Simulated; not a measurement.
# Offsets and T(E) for GaN/AlN, part 3 of 6

Wanted: offsets, T(E) and decay with thickness for GaN/AlN. The lead is GaN zinc blende(001) and the layer set into it AlN zinc blende(001), on a common net of side 3.217 Å (+0.0 % and +3.4 % against typed lattice constants near PBE's). Layer spacings come from each crystal relaxed along the normal on that net, and the joins take bond lengths estimated from both crystals. The first steps treat the bulk crystals alone. A measured valence offset exists (0.60 eV, GaN higher) and is compared at the end.

PBE DFT, plane waves, PAW files (the session's first sound run).

So far, slowest decay in the lead, at its filling level (Å⁻¹): step 6 (T(E) of the stack, stack GaN 16 / AlN 2, barrier thickness …) 0.120.

**7. T(E) of the stack, stack GaN 16 / AlN 4, barrier thickness 4.28 Å**

Level of this step: PBE DFT, plane waves, PAW files; ballistic transmission by layer matching, the first crystal as both leads.

System of this step: GaN (16) / AlN (4). The cell holds 20 atoms: 8 Ga, 10 N and 2 Al. Its edges and angles: a = 3.217 Å, b = 3.217 Å, c = 22.423 Å, α = 90.0°, β = 90.0°, γ = 90.0°. Regions: 0: GaN, 16 atoms (8 Ga and 8 N); 1: AlN, 4 atoms (2 Al and 2 N). The structure's axis is c.

A thicker layer on the same net, with the same lead.

input.yaml reads:

```yaml
crystal:
  lattice:
    - [3.2173358544, 0.0, 0.0]
    - [0.0, 3.2173358544, 0.0]
    - [0.0, 0.0, 22.4227505821]
  atoms:
    - { symbol: Ga, position: [0.0, 0.0, 0.0] }
    - { symbol: "N", position: [0.5, 0.0, 0.0506952064] }
    - { symbol: Ga, position: [0.5, 0.5, 0.1013904129] }
    - { symbol: "N", position: [0.0, 0.5, 0.1520856193] }
    - { symbol: Ga, position: [0.0, 0.0, 0.2027808257] }
    - { symbol: "N", position: [0.5, 0.0, 0.2534760322] }
    - { symbol: Ga, position: [0.5, 0.5, 0.3041712386] }
    - { symbol: "N", position: [0.0, 0.5, 0.354866445] }
    - { symbol: Ga, position: [0.0, 0.0, 0.4055616515] }
    - { symbol: "N", position: [0.5, 0.0, 0.4562568579] }
    - { symbol: Ga, position: [0.5, 0.5, 0.5069520643] }
    - { symbol: "N", position: [0.0, 0.5, 0.5576472708] }
    - { symbol: Ga, position: [0.0, 0.0, 0.6083424772] }
    - { symbol: "N", position: [0.5, 0.0, 0.6590376837] }
    - { symbol: Ga, position: [0.5, 0.5, 0.7097328901] }
    - { symbol: "N", position: [0.0, 0.5, 0.7604280965] }
    - { symbol: Al, position: [0.0, 0.0, 0.8090048255] }
    - { symbol: "N", position: [0.5, 0.0, 0.8562139584] }
    - { symbol: Al, position: [0.5, 0.5, 0.9034230914] }
    - { symbol: "N", position: [0.0, 0.5, 0.9506322243] }
kpoints:
  mp_grid: { grid: [8, 8, 1] }
scf:
  occupations: { method: fixed }
  max_iter: 120
hamiltonian:
  xc: pbe
output:
  eigenvalues: true
  transmission:
    leads: [[7, 9]]
    kpoints: [[0.0, 0.0]]
    e_range: [-1.5, 3.5]
    de: 0.06
  write_potential: true
  write_density: true
  volumetric_format: npy
  elf: true
```

On the command line:

```
> dft run input.yaml --threads 8 --pin off --max-ram 20480MiB --backend cpu --events-out ev --progress --plain --runs-dir out
```

Numbers of over 12 decimals in the logs are rounded to 6 here.

The log of the run:

```text
[...]
Crystal: 20 atoms, lattice volume = 232.103 Å³
Basis set: ecut = 420 eV, 4539 PW (Γ)
Bands: 100, of which v1, the nominal top of the filled ones, is band 80 counted from 1 (79 counted from 0)
Symmetry: 4 space group operations
[...]
k-points: 25 of 64
[...]
SCF iter   1: F=—  HF=-35191.600018 eV  |F-HF|=—  |Δ(HF+E_count)|=         —  Δρ=9.53e-4  dr2=1.39e-2  ethr=1.77e-3  ⟨swp⟩=4.9  Hψ=7847  notcnv=0  defer=434
[...]
SCF iter   7: F=-35191.599321 eV  HF=-35191.599321 eV  |F-HF|=1.49e-8  |Δ(HF+E_count)|=   4.17e-7  Δρ=5.15e-6  dr2=5.35e-8  ethr=6.25e-11  ⟨swp⟩=12.9  Hψ=11110  notcnv=0
SCF 1 converged in 7 iterations: F = -35191.599321 eV  dr2 = 5.35e-8
[...]
transmission: 3 of 29 steps passed
transmission: 14 of 29 steps passed
transmission: 25 of 29 steps passed
transmission: 29 of 29 steps passed
SCF converged after 7 iterations
Free energy (F): -35191.599321 eV
[...]
Internal energy: -35191.599321 eV  (E = F + TS)
E sigma→0 (E₀):  -35191.599321 eV
Fermi energy:    8.809609 eV
[...]
--- Band table (eV; the first three rows and the last of 25) ---
  k-point 0: bands = [... 76 lower, 8.5558, 8.7735, 8.8076, 8.8096, 10.6024, 11.6286, 11.8905, 11.9011, ... 16 higher]
  k-point 1: bands = [... 76 lower, 8.5383, 8.5721, 8.6483, 8.7697, 11.4527, 12.0061, 12.2740, 12.4274, ... 16 higher]
  k-point 2: bands = [... 76 lower, 8.2613, 8.2897, 8.4588, 8.6276, 12.6499, 12.7334, 12.9783, 13.4218, ... 16 higher]
  k-point 24: bands = [... 76 lower, 6.3159, 6.3177, 6.3194, 6.3361, 11.9316, 12.0391, 12.7578, 12.8965, ... 16 higher]
--- Transmission ---
  basis      : 89 plane waves across, 29 finite elements along
  points     : 1, as listed
[...]
channels       : 0.000000e0 a spin
[...]
slowest decay  : 0.1194 /Å at (0.0000, 0.0000)
  junction   : crystal 0 to crystal 0, 9.04 to 29.19 Å
    transmission   : 0.000000e0 a spin
[...]
```

Wall time 9.3 s (8 threads of Arm Neoverse V2, shared host); peak memory 1.3 GiB.

Numbers from this step:

| Item | Value |
| --- | --- |
| free energy | -35191.5993 eV |
| Fermi energy | 8.810 eV |
| gap on the k-mesh | 1.793 eV |
| potential step in the lower lead | 1.9 meV |

One spin. Transmission, mean over the listed wavevectors against energy, zero at the highest filled level on the SCF mesh:

| energy (eV) | transmission, mean over the listed wavevectors |
| --- | --- |
| -1.380 | 2.00 |
| -1.200 | 1.70 |
| -1.020 | 1.43 |
| -0.780 | 1.15 |
| -0.600 | 0.984 |
| -0.420 | 0.845 |
| -0.180 | 0.660 |
| 0.000 | 0.393 |
| 0.180 | 0 |
| 0.420 | 0 |
| 0.600 | 0 |
| 0.780 | 0 |
| 1.020 | 0 |
| 1.200 | 0 |
| 1.380 | 0 |
| 1.620 | 0.0203 |
| 1.800 | 0.318 |
| 1.980 | 0.455 |
| 2.220 | 0.561 |
| 2.400 | 0.616 |
| 2.580 | 0.661 |
| 2.820 | 0.711 |
| 3.000 | 0.743 |
| 3.180 | 0.775 |
| 3.420 | 0.820 |

ELF in the ca plane at fractional y = 0.000, with atoms of Ga and N and Al within 0.2 Å of it. It is the smooth field of the valence electrons, not physical close to the nuclei.

Ten even steps from '0' (0.02) to '9' (0.81), each cell a mean:
```
01222000012100122100001200022200001210012210
23686410011222477520001222358741000122247863
48989841001125998962000123798985100012599897
69627961000148943984100025982697200003795289
69858951000137966973000025995796200012697588
36998620001224799741001122589873000122369985
02454200012211245310001210135420001121124541
10211000012010121000001101022100001210012100
```
Columns run along c (16.0 Å, from fractional 0.00 to 0.71 of the cell), rows up along a (3.2 Å). Atoms in or near the plane, at fractional coordinates: Ga at (0.00, 0.00), N at (0.05, 0.50), Ga at (0.20, 0.00), N at (0.25, 0.50), Ga at (0.41, 0.00), N at (0.46, 0.50), Ga at (0.61, 0.00), N at (0.66, 0.50).

Electrostatic potential energy in the ca plane at fractional y = 0.000, with atoms of Ga and N and Al within 0.2 Å of it. With pseudopotentials it is smooth inside the atoms' cores, unlike the true potential.

Ten even steps from '0' (-49 eV) to '9' (13 eV), each cell a mean:
```
55799999997555689999998655568999999765567999
67899999998766789999999866688999999876678999
88546999999988744799999988864589999998885479
97102899999999500499999999820179999999960038
97313899999999611699999999831279999999972149
78778999999877877999999877777899999987787789
56799999998656689999999765679999999865568999
65699999997566679999998656568999999756657999
```
Columns run along c (16.0 Å, from fractional 0.00 to 0.71 of the cell; values clipped at the 3rd and 97th percentile), rows up along a (3.2 Å). Atoms in or near the plane, at fractional coordinates: Ga at (0.00, 0.00), N at (0.05, 0.50), Ga at (0.20, 0.00), N at (0.25, 0.50), Ga at (0.41, 0.00), N at (0.46, 0.50), Ga at (0.61, 0.00), N at (0.66, 0.50).

Valence density in the ca plane at fractional y = 0.000, with atoms of Ga and N and Al within 0.2 Å of it. It is the smooth field of the valence electrons, not physical close to the nuclei.

Ten steps, logarithmic in the rise over the least value, from '0' (0 e/Å³) to '9' (36 e/Å³), each cell a mean:
```
85210000001487410000000268621000000147841000
32221000000133221100000123222100000012322210
12343100000011343210000001234320000001123431
13454210000001355320000001245431000000134542
12444210000001344310000001244421000000134432
12232100000112232100000011223210000001223321
53210000001355211000000145421100000125531100
96200000001599410000001379721000000159951000
```
Columns run along c (16.0 Å, from fractional 0.00 to 0.71 of the cell), rows up along a (3.2 Å). Atoms in or near the plane, at fractional coordinates: Ga at (0.00, 0.00), N at (0.05, 0.50), Ga at (0.20, 0.00), N at (0.25, 0.50), Ga at (0.41, 0.00), N at (0.46, 0.50), Ga at (0.61, 0.00), N at (0.66, 0.50).

At the listed wavevectors the lead's channels close after +0.06 eV and open again at +1.62 eV (grid energies). At +1.82 eV, 0.2 eV over the upper of these grid energies, the mean transmission is 0.34, and at -0.14 eV it is 0.62. In the worse lead the potential repeats within 1.9 meV, which the program lets pass.

**8. Transmission through the layer, stack GaN 16 / AlN 6, barrier thickness 6.4 Å**

System of this step: GaN (16) / AlN (6). The cell holds 22 atoms: 8 Ga, 11 N and 3 Al. Cell: a = 3.217 Å, b = 3.217 Å, c = 24.645 Å, α = 86.3°, β = 86.3°, γ = 90.0°. Regions: 0: GaN, 16 atoms (8 Ga and 8 N); 1: AlN, 6 atoms (3 Al and 3 N). The structure's axis is c.

A thicker layer on the same net, with the same lead.

input.yaml reads:

```yaml
crystal:
  lattice:
    - [3.2173358544, 0.0, 0.0]
    - [0.0, 3.2173358544, 0.0]
    - [1.6086679272, 1.6086679272, 24.5398678089]
  atoms:
    - { symbol: Ga, position: [0.0, 0.0, 0.0] }
    - { symbol: "N", position: [0.4768391994, -0.0231608006, 0.0463216012] }
    - { symbol: Ga, position: [0.4536783988, 0.4536783988, 0.0926432024] }
    - { symbol: "N", position: [-0.0694824018, 0.4305175982, 0.1389648035] }
    - { symbol: Ga, position: [-0.0926432024, -0.0926432024, 0.1852864047] }
    - { symbol: "N", position: [0.3841959971, -0.1158040029, 0.2316080059] }
    - { symbol: Ga, position: [0.3610351965, 0.3610351965, 0.2779296071] }
    - { symbol: "N", position: [-0.1621256041, 0.3378743959, 0.3242512082] }
    - { symbol: Ga, position: [-0.1852864047, -0.1852864047, 0.3705728094] }
    - { symbol: "N", position: [0.2915527947, -0.2084472053, 0.4168944106] }
    - { symbol: Ga, position: [0.2683919941, 0.2683919941, 0.4632160118] }
    - { symbol: "N", position: [-0.2547688065, 0.2452311935, 0.509537613] }
    - { symbol: Ga, position: [-0.2779296071, -0.2779296071, 0.5558592141] }
    - { symbol: "N", position: [0.1989095923, -0.3010904077, 0.6021808153] }
    - { symbol: Ga, position: [0.1757487918, 0.1757487918, 0.6485024165] }
    - { symbol: "N", position: [-0.3474120088, 0.1525879912, 0.6948240177] }
    - { symbol: Al, position: [-0.3696049539, -0.3696049539, 0.7392099078] }
    - { symbol: "N", position: [0.108826906, -0.391173094, 0.782346188] }
    - { symbol: Al, position: [0.0872587659, 0.0872587659, 0.8254824682] }
    - { symbol: "N", position: [-0.4343093742, 0.0656906258, 0.8686187484] }
    - { symbol: Al, position: [-0.4558775143, -0.4558775143, 0.9117550286] }
    - { symbol: "N", position: [0.0225543456, -0.4774456544, 0.9548913087] }
kpoints:
  mp_grid: { grid: [8, 8, 1] }
scf:
  occupations: { method: fixed }
  max_iter: 120
hamiltonian:
  xc: pbe
output:
  eigenvalues: true
  transmission:
    leads: [[7, 9]]
    kpoints: [[0.0, 0.0]]
    e_range: [-1.5, 3.5]
    de: 0.06
  write_potential: true
  write_density: true
  volumetric_format: npy
```

The log of the run:

```text
[...]
Crystal: 22 atoms, lattice volume = 254.018 Å³
Basis set: ecut = 420 eV, 4943 PW (Γ)
Bands: 106, of which v1, the nominal top of the filled ones, is band 84 counted from 1 (83 counted from 0)
Symmetry: 1 space group operations
k-points: 34 of 64 (time reversal used)
[...]
k-point 33: bands = [... 80 lower, 6.1589, 6.1632, 6.2065, 6.2189, 11.7312, 11.8309, 12.2515, 12.5558, ... 18 higher]
--- Transmission ---
  basis      : 89 plane waves across, 31 finite elements along
  points     : 1, as listed
[...]
channels       : 0.000000e0 a spin
[...]
slowest decay  : 0.1194 /Å at (0.0000, 0.0000)
  junction   : crystal 0 to crystal 0, 9.04 to 31.30 Å
    transmission   : 0.000000e0 a spin
[...]
[key lines of the parts left out:]
SCF converged after 7 iterations
Free energy (F): -36115.774068 eV
Fermi energy:    8.674738 eV
```

The job ended after 15 s (8 threads; peak memory 1.6 GiB; 1.9 min of CPU time).

At the listed wavevectors the lead's channels close after +0.06 eV and open again at +1.62 eV (grid energies). At +1.82 eV, 0.2 eV over the upper of these grid energies, the mean transmission is 0.13, and at -0.14 eV it is 0.30. In the worse lead the potential repeats within 1.7 meV, which the program lets pass.

**9. T(E) of the stack, stack GaN 16 / AlN 8, barrier thickness 8.52 Å**

System of this step: GaN (16) / AlN (8). The cell holds 24 atoms: 8 Ga, 12 N and 4 Al. Its edges and angles: a = 3.217 Å, b = 3.217 Å, c = 26.657 Å, α = 90.0°, β = 90.0°, γ = 90.0°. Regions: 0: GaN, 16 atoms (8 Ga and 8 N); 1: AlN, 8 atoms (4 Al and 4 N). The structure's axis is c.

A thicker layer on the same net, with the same lead.

input.yaml reads:

```yaml
crystal:
  lattice:
    - [3.2173358544, 0.0, 0.0]
    - [0.0, 3.2173358544, 0.0]
    - [0.0, 0.0, 26.6569850356]
  atoms:
    - { symbol: Ga, position: [0.0, 0.0, 0.0] }
    - { symbol: "N", position: [0.5, 0.0, 0.0426427058] }
    - { symbol: Ga, position: [0.5, 0.5, 0.0852854115] }
    - { symbol: "N", position: [0.0, 0.5, 0.1279281173] }
    - { symbol: Ga, position: [0.0, 0.0, 0.1705708231] }
    - { symbol: "N", position: [0.5, 0.0, 0.2132135289] }
    - { symbol: Ga, position: [0.5, 0.5, 0.2558562346] }
    - { symbol: "N", position: [0.0, 0.5, 0.2984989404] }
    - { symbol: Ga, position: [0.0, 0.0, 0.3411416462] }
    - { symbol: "N", position: [0.5, 0.0, 0.3837843519] }
    - { symbol: Ga, position: [0.5, 0.5, 0.4264270577] }
    - { symbol: "N", position: [0.0, 0.5, 0.4690697635] }
    - { symbol: Ga, position: [0.0, 0.0, 0.5117124692] }
    - { symbol: "N", position: [0.5, 0.0, 0.554355175] }
    - { symbol: Ga, position: [0.5, 0.5, 0.5969978808] }
    - { symbol: "N", position: [0.0, 0.5, 0.6396405866] }
    - { symbol: Al, position: [0.0, 0.0, 0.6805013169] }
    - { symbol: "N", position: [0.5, 0.0, 0.7202116822] }
    - { symbol: Al, position: [0.5, 0.5, 0.7599220475] }
    - { symbol: "N", position: [0.0, 0.5, 0.7996324128] }
    - { symbol: Al, position: [0.0, 0.0, 0.8393427781] }
    - { symbol: "N", position: [0.5, 0.0, 0.8790531434] }
    - { symbol: Al, position: [0.5, 0.5, 0.9187635087] }
    - { symbol: "N", position: [0.0, 0.5, 0.958473874] }
kpoints:
  mp_grid: { grid: [8, 8, 1] }
scf:
  occupations: { method: fixed }
  max_iter: 120
hamiltonian:
  xc: pbe
output:
  eigenvalues: true
  transmission:
    leads: [[7, 9]]
    kpoints: [[0.0, 0.0]]
    e_range: [-1.5, 3.5]
    de: 0.06
  write_potential: true
  write_density: true
  volumetric_format: npy
```

The log of the run:

```text
[...]
Crystal: 24 atoms, lattice volume = 275.933 Å³
Basis set: ecut = 420 eV, 5401 PW (Γ)
Bands: 112, of which v1, the nominal top of the filled ones, is band 88 counted from 1 (87 counted from 0)
Symmetry: 4 space group operations
[...]
k-points: 25 of 64
[...]
k-point 24: bands = [... 84 lower, 6.1094, 6.1136, 6.1140, 6.1359, 11.4957, 11.6081, 12.3508, 12.3698, ... 20 higher]
--- Transmission ---
  basis      : 89 plane waves across, 35 finite elements along
  points     : 1, as listed
[...]
channels       : 0.000000e0 a spin
[...]
slowest decay  : 0.1184 /Å at (0.0000, 0.0000)
  junction   : crystal 0 to crystal 0, 9.04 to 33.42 Å
    transmission   : 0.000000e0 a spin
[...]
[key lines of the parts left out:]
SCF converged after 7 iterations
Free energy (F): -37039.948686 eV
Fermi energy:    8.563129 eV
```

Run time: 13 s. Hardware: 8 threads; peak memory 1.7 GiB.

One spin. Transmission, mean over the listed wavevectors against energy, zero at the highest filled level on the SCF mesh:

energy (eV), transmission, mean over the listed wavevectors and a bar:
```
    -1.50       2.35 ###########################
    -1.38       2.45 ############################
    -1.26       2.66 ##############################
    -1.08       1.52 #################
    -0.96       0.81 #########
    -0.84       0.52 ######
    -0.72       0.39 ####
    -0.54       0.29 ###
    -0.42       0.24 ###
    -0.30       0.20 ##
    -0.18       0.17 ##
     0.00       0.08 #
     0.12       0.00 
     0.24       0.00 
     0.36       0.00 
     0.54       0.00 
     0.66       0.00 
     0.78       0.00 
     0.90       0.00 
     1.08       0.00 
     1.20       0.00 
     1.32       0.00 
     1.44       0.00 
     1.62       0.00 
     1.74       0.03 
     1.86       0.06 #
     1.98       0.09 #
     2.16       0.13 #
     2.28       0.16 ##
     2.40       0.20 ##
     2.52       0.24 ###
     2.70       0.31 ####
     2.82       0.34 ####
     2.94       0.41 #####
     3.06       0.48 #####
     3.24       0.59 #######
     3.36       0.66 #######
     3.48       1.61 ##################
```

At the listed wavevectors the lead's channels close after +0.06 eV and open again at +1.62 eV (grid energies). At +1.82 eV, 0.2 eV over the upper of these grid energies, the mean transmission is 0.052, and at -0.14 eV it is 0.15. In the worse lead the potential repeats within 1.6 meV, which the program lets pass.

[end of part 3 of 6]

[Logs are printed without paths, hosts, clocks, repeated set-up lines and the standing remarks that a program may print on its own settings, such as how far it seeks lower states.]

[Hosts, paths, dates, database ids (printed as entryN), source tags and the programs' standing remarks are cut or masked in the printed files.]
